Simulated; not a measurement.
**NbC/BP/NbC: conductance against the thickness of the layer**

Wanted: T(E), the conductance and its decay constant for NbC/BP/NbC. Both electrodes are NbC rock salt(111); the barrier is BP zinc blende(111) (whole bilayers). In the first transport cell, after relaxation, the nearest pair of electrode and barrier is Nb–P at 2.91 Å, at a slant, at the lower face and Nb–B at 2.62 Å, at a slant, at the upper one. All share a net of side 3.182 Å, which strains the lower electrode by +0.0 % and the barrier by -1.1 %, against typed lattice constants near PBE's. The first steps treat the bulk electrodes alone.

Program: an electronic-structure code. Level of theory: PBE DFT, plane waves, PAW files, in the first sound run; inputs show where later runs differ. Results are calculated unless marked as measured.

## 1. Starting point

The structure is cubic, space group Fm-3m (No. 225). Conventional cell: a = 4.500 Å, b = 4.500 Å, c = 4.500 Å, α = 90.00°, β = 90.00°, γ = 90.00°. Nb has 6 C at 2.25 Å nearest. C has 6 Nb at 2.25 Å nearest. Farther neighbours are not listed.

## 2. The strained electrode

The electrode is held to the junction's net and relaxed along the normal; its spacing is used for the ideal lead layers.

Contents of input.yaml:

```yaml
crystal:
  lattice:
    - [3.182, 0.0, 0.0]
    - [-1.591, 2.7556928348, 0.0]
    - [0.0, 0.0, 7.7941952248]
  atoms:
    - { symbol: Nb, position: [0.0, 0.0, 0.0] }
    - { symbol: C, position: [0.3333333333, 0.6666666667, 0.1666666667] }
    - { symbol: Nb, position: [0.6666666667, 0.3333333333, 0.3333333333] }
    - { symbol: C, position: [0.0, 0.0, 0.5] }
    - { symbol: Nb, position: [0.3333333333, 0.6666666667, 0.6666666667] }
    - { symbol: C, position: [0.6666666667, 0.3333333333, 0.8333333333] }
kpoints:
  mp_grid: { grid: [12, 12, 4] }
scf:
  occupations: { method: fermi_dirac, width: 0.1 }
  max_iter: 150
hamiltonian:
  xc: pbe
relax:
  f_tol: 0.01
  max_steps: 40
  cell: { fix: [a, b, angles] }
```

Run with:

```
$ dft run input.yaml --threads 4 --pin off --max-ram 10240MiB --backend cpu --events-out ev --progress --plain --runs-dir out
```

Numbers of over 12 decimals in the logs are rounded to 6 here.

The log of the run:

```text
Engine: dft, aarch64-unknown-linux-gnu
Pseudopotentials: kind: paw
Pseudopotential: Nb, paw, valence charge 13, recommended cutoff 420 eV (normal), Nb.paw
Pseudopotential: C, paw, valence charge 4, recommended cutoff 420 eV (normal), C.paw
Functional definition: PBE
  parameter kappa = 0.804
  parameter beta = 0.066725
  exchange = pbe_x(kappa = kappa, mu = beta*pi^2/3)
  correlation = pbe_c(beta = beta)
Crystal: 6 atoms, lattice volume = 68.344 Å³
Basis set: ecut = 420 eV, 1359 PW (Γ), exchange–correlation on 48×48×108 points (8 copies of the dense FFT grid, shifted against one another)
Bands: 32, of which v1, the nominal top of the filled ones, is band 26 counted from 1 (25 counted from 0)
Symmetry: 36 space group operations
k-points: 69 of 576
Non-local potential: Nb, projectors of the file, l = 0: 3, l = 1: 2, l = 2: 2, l = 3: 1
Non-local potential: C, projectors of the file, l = 0: 2, l = 1: 2, l = 2: 1
PAW form: soft (Blöchl's): semilocal exchange-correlation on the pseudo side does not see the compensation charge
PAW one-centre angular grid: Nb, 590 points (default); XC on 64 Gauss nodes
PAW one-centre angular grid: C, 110 points (default); XC on 64 Gauss nodes
Initial density: superposition of atomic densities (neutral atoms: chi_scale 0, normalization atom), corrected by the library's trained network
Initial wavefunctions: pseudopotential atomic-orbital guess
Functional: x = pbe(κ = 0.804, μ = 0.219515), c = pbe(β = 0.066725)
SCF iter   1: F=—  HF=-14412.981842 eV  |F-HF|=—  |Δ(HF+E_count)|=         —  Δρ=4.45e-3  dr2=1.72e-2  ethr=1.77e-3  ⟨swp⟩=5.0  Hψ=8907  notcnv=0
preconditioner: auto → Kerker (q_TF=auto, 2.598 Å⁻¹)  [metal: Δε(μ)=0.003 eV  Ē_g=7.433 eV  σ=0.100 eV  W_gap=0.01  n_scr=24 (ndim 8)  ℏωp=23.3 eV  f_vac=0.000  D(μ)=2.22/eV (n_scr^D=24)]
SCF iter   2: F=—  HF=-14412.977252 eV  |F-HF|=—  |Δ(HF+E_count)|=   4.59e-3  Δρ=1.10e-3  dr2=5.20e-4  ethr=3.38e-5  ⟨swp⟩=2.1  Hψ=3340  notcnv=0
SCF iter   3: F=—  HF=-14412.977301 eV  |F-HF|=—  |Δ(HF+E_count)|=   4.92e-5  Δρ=5.28e-4  dr2=8.24e-5  ethr=1.02e-6  ⟨swp⟩=2.0  Hψ=2805  notcnv=0
SCF iter   4: F=—  HF=-14412.977390 eV  |F-HF|=—  |Δ(HF+E_count)|=   8.92e-5  Δρ=7.30e-5  dr2=2.35e-6  ethr=1.61e-7  ⟨swp⟩=2.9  Hψ=3810  notcnv=0
iter 5 did not close the SCF: its close was put off for the readings that it lacked (scf_convergence_deferred on its scf_iter line)
SCF iter   5: F=-14412.977391 eV  HF=-14412.977391 eV  |F-HF|=2.37e-9  |Δ(HF+E_count)|=   1.25e-6  Δρ=1.39e-5  dr2=6.54e-8  ethr=4.62e-9  ⟨swp⟩=2.2  Hψ=3046  notcnv=0
SCF iter   6: F=-14412.977391 eV  HF=-14412.977391 eV  |F-HF|=2.28e-9  |Δ(HF+E_count)|=   9.16e-9  Δρ=2.52e-6  dr2=4.92e-9  ethr=1.28e-10  ⟨swp⟩=1.4  Hψ=7033  notcnv=0
SCF 1 converged in 6 iterations: F = -14412.977391 eV  dr2 = 4.92e-9
  greatest PAW one-centre occupation: 0.998 electrons in one spin orbital (limit 2), on the Nb atom at site 4 (counted from 0), in its partial waves of l = 0
relax step   1: F+E_penalty+E_count = -14412.97739130 eV  Δ(F+E_penalty+E_count) = +0.000e0 eV  max|allowed force component| = 2.900e-26 eV/Å  Δτ_max = 0.0000 Å  P = -2.851 GPa  Ω = 68.344 Å³  fix = [a, b, alpha, beta, gamma]  reactions: a -2.788, b -2.788 GPa  (6 SCF iters, dr2 threshold 1.00e-7 eV, accepted)
Crystal: 6 atoms, lattice volume = 67.543 Å³
Basis set: ecut = 420 eV, 1345 PW (Γ), exchange–correlation on 48×48×108 points (8 copies of the dense FFT grid, shifted against one another)
Initial density: handed on by an earlier stage of this run
Initial wavefunctions: those handed on with the density
iter 1 solved again at ethr=1.36e-5 eV; its pass at ethr=3.10e-3 eV (dr2=6.96e-3 eV) is discarded
SCF iter   1: F=—  HF=-14412.979623 eV  |F-HF|=—  |Δ(HF+E_count)|=         —  Δρ=2.96e-3  dr2=7.33e-3  ethr=1.36e-5  ⟨swp⟩=1.4  Hψ=11108  notcnv=0
preconditioner: auto → Kerker (q_TF=auto, 2.603 Å⁻¹)  [metal: Δε(μ)=0.043 eV  Ē_g=7.489 eV  σ=0.100 eV  W_gap=0.11  n_scr=24 (ndim 8)  ℏωp=23.5 eV  f_vac=0.000  D(μ)=2.16/eV (n_scr^D=10)]
SCF iter   2: F=—  HF=-14412.978055 eV  |F-HF|=—  |Δ(HF+E_count)|=   1.57e-3  Δρ=7.34e-4  dr2=2.55e-4  ethr=1.36e-5  ⟨swp⟩=2.0  Hψ=3097  notcnv=0
SCF iter   3: F=—  HF=-14412.978045 eV  |F-HF|=—  |Δ(HF+E_count)|=   9.74e-6  Δρ=3.48e-4  dr2=4.74e-5  ethr=4.99e-7  ⟨swp⟩=2.2  Hψ=2872  notcnv=0
SCF iter   4: F=—  HF=-14412.978042 eV  |F-HF|=—  |Δ(HF+E_count)|=   3.64e-6  Δρ=4.33e-5  dr2=8.48e-7  ethr=9.29e-8  ⟨swp⟩=2.7  Hψ=4012  notcnv=0
SCF iter   5: F=-14412.978042 eV  HF=-14412.978042 eV  |F-HF|=4.00e-9  |Δ(HF+E_count)|=   1.72e-7  Δρ=5.06e-6  dr2=1.18e-8  ethr=1.18e-9  ⟨swp⟩=4.0  Hψ=6548  notcnv=0
SCF 2 converged in 5 iterations: F = -14412.978042 eV  dr2 = 1.18e-8
relax step   2: F+E_penalty+E_count = -14412.97804177 eV  Δ(F+E_penalty+E_count) = -6.505e-4 eV  max|allowed force component| = 3.510e-26 eV/Å  Δτ_max = 0.0000 Å  P = +0.649 GPa  Ω = 67.543 Å³  energy of the carried Pulay correction = +1.154e-3 eV  fix = [a, b, alpha, beta, gamma]  (5 SCF iters, dr2 threshold 6.00e-7 eV, rejected (line search))
Crystal: 6 atoms, lattice volume = 67.960 Å³
iter 1 solved again at ethr=4.54e-6 eV; its pass at ethr=3.10e-3 eV (dr2=2.32e-3 eV) is discarded
SCF iter   1: F=—  HF=-14412.981989 eV  |F-HF|=—  |Δ(HF+E_count)|=         —  Δρ=1.54e-3  dr2=2.02e-3  ethr=4.54e-6  ⟨swp⟩=2.1  Hψ=10992  notcnv=0
preconditioner: auto → Kerker (q_TF=auto, 2.601 Å⁻¹)  [metal: Δε(μ)=0.029 eV  Ē_g=7.438 eV  σ=0.100 eV  W_gap=0.07  n_scr=24 (ndim 8)  ℏωp=23.4 eV  f_vac=0.000  D(μ)=2.21/eV (n_scr^D=22)]
SCF iter   2: F=—  HF=-14412.981555 eV  |F-HF|=—  |Δ(HF+E_count)|=   4.33e-4  Δρ=3.85e-4  dr2=7.05e-5  ethr=3.96e-6  ⟨swp⟩=2.0  Hψ=3101  notcnv=0
SCF iter   3: F=—  HF=-14412.981574 eV  |F-HF|=—  |Δ(HF+E_count)|=   1.83e-5  Δρ=1.81e-4  dr2=1.30e-5  ethr=1.38e-7  ⟨swp⟩=2.2  Hψ=2898  notcnv=0
SCF iter   4: F=—  HF=-14412.981575 eV  |F-HF|=—  |Δ(HF+E_count)|=   1.06e-6  Δρ=2.31e-5  dr2=2.35e-7  ethr=2.54e-8  ⟨swp⟩=3.0  Hψ=4166  notcnv=0
SCF iter   5: F=—  HF=-14412.981574 eV  |F-HF|=—  |Δ(HF+E_count)|=   2.61e-7  Δρ=3.00e-6  dr2=3.52e-9  ethr=4.62e-10  ⟨swp⟩=2.4  Hψ=3564  notcnv=0
SCF iter   6: F=—  HF=-14412.981574 eV  |F-HF|=—  |Δ(HF+E_count)|=  9.73e-10  Δρ=7.51e-7  dr2=3.68e-10  ethr=6.91e-12  ⟨swp⟩=2.0  Hψ=3989  notcnv=0
SCF iter   7: F=-14412.981574 eV  HF=-14412.981574 eV  |F-HF|=3.64e-12  |Δ(HF+E_count)|=  9.09e-12  Δρ=1.39e-7  dr2=8.84e-12  ethr=1.00e-12  ⟨swp⟩=4.1  Hψ=7032  notcnv=0
SCF 3 converged in 7 iterations: F = -14412.981574 eV  dr2 = 8.84e-12
relax step   3: F+E_penalty+E_count = -14412.98157442 eV  Δ(F+E_penalty+E_count) = -4.183e-3 eV  max|allowed force component| = 2.804e-26 eV/Å  Δτ_max = 0.0000 Å  P = -1.200 GPa  Ω = 67.960 Å³  energy of the carried Pulay correction = +5.518e-4 eV  fix = [a, b, alpha, beta, gamma]  reactions: a -1.781, b -1.781 GPa  (7 SCF iters, accepted)
[...]
relax step   4: F+E_penalty+E_count = -14412.98105711 eV  Δ(F+E_penalty+E_count) = +5.173e-4 eV  max|allowed force component| = 6.786e-26 eV/Å  Δτ_max = 0.0000 Å  P = -1.209 GPa  Ω = 67.960 Å³  fix = [a, b, alpha, beta, gamma]  reactions: a -1.785, b -1.785 GPa  stress off target by 5.61e-2 GPa on what of the cell is left free  SCF on the basis re-selected at this cell (its energy is not comparable with the rows above)  (4 SCF iters)
[...]
relax step   5: F+E_penalty+E_count = -14412.98106904 eV  Δ(F+E_penalty+E_count) = -1.193e-5 eV  max|allowed force component| = 4.246e-26 eV/Å  Δτ_max = 0.0000 Å  P = -1.177 GPa  Ω = 67.953 Å³  energy of the carried Pulay correction = +1.066e-5 eV  fix = [a, b, alpha, beta, gamma]  reactions: a -1.766, b -1.766 GPa  (3 SCF iters, dr2 threshold 7.87e-9 eV, accepted)
iter 1 solved again at ethr=3.35e-8 eV; its pass at ethr=3.10e-3 eV (dr2=1.71e-5 eV) is discarded
SCF iter   1: F=—  HF=-14412.981038 eV  |F-HF|=—  |Δ(HF+E_count)|=         —  Δρ=3.25e-6  dr2=4.16e-9  ethr=3.35e-8  ⟨swp⟩=3.0  Hψ=15094  notcnv=0
preconditioner: auto → Kerker (q_TF=auto, 2.601 Å⁻¹)  [metal: Δε(μ)=0.009 eV  Ē_g=7.440 eV  σ=0.100 eV  W_gap=0.02  n_scr=24 (ndim 8)  ℏωp=23.4 eV  f_vac=0.000  D(μ)=2.21/eV (n_scr^D=22)]
SCF iter   2: F=—  HF=-14412.981065 eV  |F-HF|=—  |Δ(HF+E_count)|=   2.66e-5  Δρ=1.89e-6  dr2=1.42e-9  ethr=8.16e-12  ⟨swp⟩=2.5  Hψ=4177  notcnv=0
SCF iter   3: F=-14412.981065 eV  HF=-14412.981065 eV  |F-HF|=7.28e-12  |Δ(HF+E_count)|=  1.16e-10  Δρ=3.33e-7  dr2=3.40e-11  ethr=1.00e-12  ⟨swp⟩=2.8  Hψ=8779  notcnv=0
SCF 6 converged in 3 iterations: F = -14412.981065 eV  dr2 = 3.40e-11
relax step   6: F+E_penalty+E_count = -14412.98106480 eV  Δ(F+E_penalty+E_count) = +4.239e-6 eV  max|allowed force component| = 5.627e-26 eV/Å  Δτ_max = 0.0000 Å  P = -1.177 GPa  Ω = 67.953 Å³  fix = [a, b, alpha, beta, gamma]  reactions: a -1.766, b -1.766 GPa  stress off target by 3.91e-4 GPa on what of the cell is left free  SCF on the basis re-selected at this cell (its energy is not comparable with the rows above)  (3 SCF iters)
basis re-selected at this cell: Δ(F+E_penalty+E_count) = +4.239e-6 eV, ΔP = +0.000 GPa vs the last step (what re-selecting the basis moved, of the pressure what is left beyond the Pulay correction that the steps carried, after the strain that the cell walked since its last selection, with what the two solves' SCF thresholds leave and, on support functions, any second-order correction that the steps lacked; it is no m [...]
SCF converged after 3 iterations
Free energy (F): -14412.981065 eV
Harris-Foulkes:  -14412.981065 eV  (|F-HF|=7.28e-12)
Internal energy: -14412.907607 eV  (E = F + TS)
E sigma→0 (E₀):  -14412.944336 eV
Entropy (-TS):   -0.073458 eV (-12.243 meV/atom)
Fermi energy:    18.505023 eV
--- Per-component energies (eV) ---
  E_band       = -113.379791
  E_kinetic    = 1450.597084
  E_local      = -2129.176156  (includes V_loc(G=0)·N_el)
  E_nonlocal   = 431.219411
  E_hartree    = 646.963312
  E_xc         = -674.642015
  E_vxc        = -822.814527  (∫ρ·V_xc dr)
  E_paw        = -9513.790951  (= ΣΔE_a)
  E_vpaw       = -337.132173  (= ΣTr[D̂ρ^β])
  E_aug_tail   = 0.000052  (compensation charges beyond the density's cutoff)
  E_ewald      = -4624.078343
  E_smearing   = -0.073458  (= −TS)
  E_closure    = 0.000000  (closes the sum)
  Σ components = -14412.981065   (vs F -14412.981065, Δ=0.00e0)
--- Forces (eV/Å), atoms counted from 1 ---
  atom   1  Nb     0.00000000     0.00000000     0.00000000
  atom   2  C     -0.00000000     0.00000000     0.00000000
  atom   3  Nb    -0.00000000    -0.00000000    -0.00000000
  atom   4  C     -0.00000000    -0.00000000     0.00000000
  atom   5  Nb     0.00000000    -0.00000000     0.00000000
  atom   6  C      0.00000000     0.00000000    -0.00000000
  max |Σ_I F_I| component: 7.60e-26 eV/Å
--- Stress (GPa, compression-positive) ---
       -1.765553      -0.000000       0.000000
        0.000000      -1.765553      -0.000000
        0.000000      -0.000000       0.000391
  P = ⅓ Tr σ = -1.1769 GPa (-11.769 kbar)
--- Relaxed structure (4 steps of the walk, 3 accepted, 2 SCFs on fresh bases) ---
  F+E_penalty+E_count = -14412.98106480 eV   max|allowed force component| = 5.627e-26 eV/Å   (the final SCF, on the basis selected at the relaxed cell)
  cell:  # Å, volume = 67.9525 Å³
    - [3.182000, 0, 0]
    - [-1.591000, 2.755693, 0]
    - [0, 0, 7.749515]
  atoms:
    - { symbol: Nb, position: [0, 0, 0] }
    - { symbol: C, position: [0.333333, 0.666667, 0.166667] }
    - { symbol: Nb, position: [0.666667, 0.333333, 0.333333] }
    - { symbol: C, position: [0, 0, 0.5] }
    - { symbol: Nb, position: [0.333333, 0.666667, 0.666667] }
    - { symbol: C, position: [0.666667, 0.333333, 0.833333] }
```

Run time: 16 s. Hardware: 4 threads of Arm Neoverse N1, shared host; peak memory 0.45 GiB; 61 s of CPU time.

Relaxation path:

| step | energy less that of the first step (eV) | largest force component (eV/Å) | pressure (GPa) | volume (Å³) |
| --- | --- | --- | --- | --- |
| 1 | 0.0000 | 0.0000 | -2.85 | 68.34 |
| 2 | -0.0007 | 0.0000 | 0.65 | 67.54 |
| 3 | -0.0042 | 0.0000 | -1.20 | 67.96 |
| 4* | -0.0037 | 0.0000 | -1.21 | 67.96 |
| 5 | -0.0037 | 0.0000 | -1.18 | 67.95 |
| 6* | -0.0037 | 0.0000 | -1.18 | 67.95 |

Relaxation steps marked * repeat the geometry before them on a plane-wave basis chosen anew for their cell, so energy and pressure can jump there. Relaxation step 2 was tried and not accepted.

Forces are held to the 36 operations that the run works with; a distortion that breaks them can't arise in this run.

| cell as run | before | after | change |
| --- | --- | --- | --- |
| a (Å) | 3.182 | 3.182 | -0.0 % |
| b (Å) | 3.182 | 3.182 | -0.0 % |
| c (Å) | 7.794 | 7.750 | -0.6 % |
| volume (Å³/atom) | 11.39 | 11.33 | -0.6 % |

Final coordinates:

```xyz
6
Lattice="3.1820 0.0000 0.0000 -1.5910 2.7557 0.0000 0.0000 0.0000 7.7495" Properties=species:S:1:pos:R:3 pbc="T T T"
Nb    0.0000    0.0000    0.0000
C     0.0000    1.8371    1.2916
Nb    1.5910    0.9186    2.5832
C     0.0000    0.0000    3.8748
Nb    0.0000    1.8371    5.1663
C     1.5910    0.9186    6.4579
```

Numbers from this step:

- free energy: -14412.9811 eV
- Fermi energy: 18.51 eV
- pressure: -1.177 GPa

(Continued in part 2 of 6.)

[Logs are printed without paths, hosts, clocks, repeated set-up lines and the standing remarks that a program may print on its own settings, such as how far it seeks lower states.]

[Hosts, paths, dates, database ids (printed as entryN), source tags and the programs' standing remarks are cut or masked in the printed files.]
